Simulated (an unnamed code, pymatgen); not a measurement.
## From a powder pattern to the unit cell

The list is the powder pattern of one crystalline phase, taken with X-rays of λ = 0.4592 Å. Its formula is V3GaMo2.

Simulated with pymatgen: kinematic powder X-ray diffraction, neutral independent atoms without anomalous dispersion, Lorentz-polarisation factor of an unpolarised beam without monochromator; no thermal factor. Listed are lines of intensity 1 or more between 0° and 20°.

2θ in degrees (relative intensity): 7.447 (1.1), 7.673 (2.6), 8.379 (16), 10.539 (28), 10.701 (38), 11.219 (100), 11.521 (51), 13.050 (91), 13.732 (12), 14.926 (62), 15.639 (10), 16.803 (1.1), 17.109 (3.3), 17.140 (5.4), 18.401 (17), 18.682 (13), 18.895 (48)

Q: What are the crystal system, the lattice parameters and the possible space groups?

A cell with tetragonal axes accounts for every line: 1/d² = (h² + k²)/a² + l²/c². Least squares over the listed lines gives 1/a² = 0.080004 and 1/c² = 0.021233 Å⁻².

```
2θ (°)  1/d² obs  hkl  1/d² calc
 7.447   0.08000  100    0.08000
 7.673   0.08492  002    0.08493
 8.379   0.10124  101    0.10124
10.539   0.16000  110    0.16001
10.701   0.16494  102    0.16494
11.219   0.18125  111    0.18124
11.521   0.19110  003    0.19110
13.050   0.24496  112    0.24494
13.732   0.27111  103    0.27111
14.926   0.32002  200    0.32002
15.639   0.35113  113    0.35111
16.803   0.40496  202    0.40495
17.109   0.41973  104    0.41974
17.140   0.42124  211    0.42126
18.401   0.48495  212    0.48496
18.682   0.49974  114    0.49974
18.895   0.51110  203    0.51112
```

Cell: a = 3.535 Å, c = 6.863 Å; volume 85.8 Å³.

In the true structure no condition holds for general hkl: the lattice is primitive. The space group sets no further condition on zones or rows. Absences alone leave P4, P-4, P4/m, P422, P4mm, P-42m, P-4m2 and P4/mmm; intensities must choose among them.

In the model, 1 formula unit of V3GaMo2 fills the cell, 14.3 Å³ a site, density 8.02 g/cm³.

Structure used (V₃GaMo₂, P-4m2 (no. 115)):

```csv
site,atom,x,y,z
2g,Mo,0,1/2,0.3419
1b,Ga,1/2,1/2,0
1a,V,0,0,0
2g,V,0,1/2,0.7195
```

The structure is made up (other elements in a known structure type) and was relaxed with DFT (PBEsol) in that symmetry; it need not be stable.

Measured cost of the runs behind these results (V3GaMo2), all on 4 threads of Arm Neoverse V1, shared host:

| program | run | level | atoms | k-mesh | cutoff | wall time |
| --- | --- | --- | --- | --- | --- | --- |
| pymatgen | X-ray powder pattern | – | – | – | – | 1.6 s |
| unnamed code | cell relaxation | PBEsol, spin-polarised | 6 | 8×8×4 | 420 eV | 4.8 min |

[Logs are printed without paths, hosts, clocks, repeated set-up lines and the standing remarks that a program may print on its own settings, such as how far it seeks lower states.]

[A formula made up here can match a known compound.]
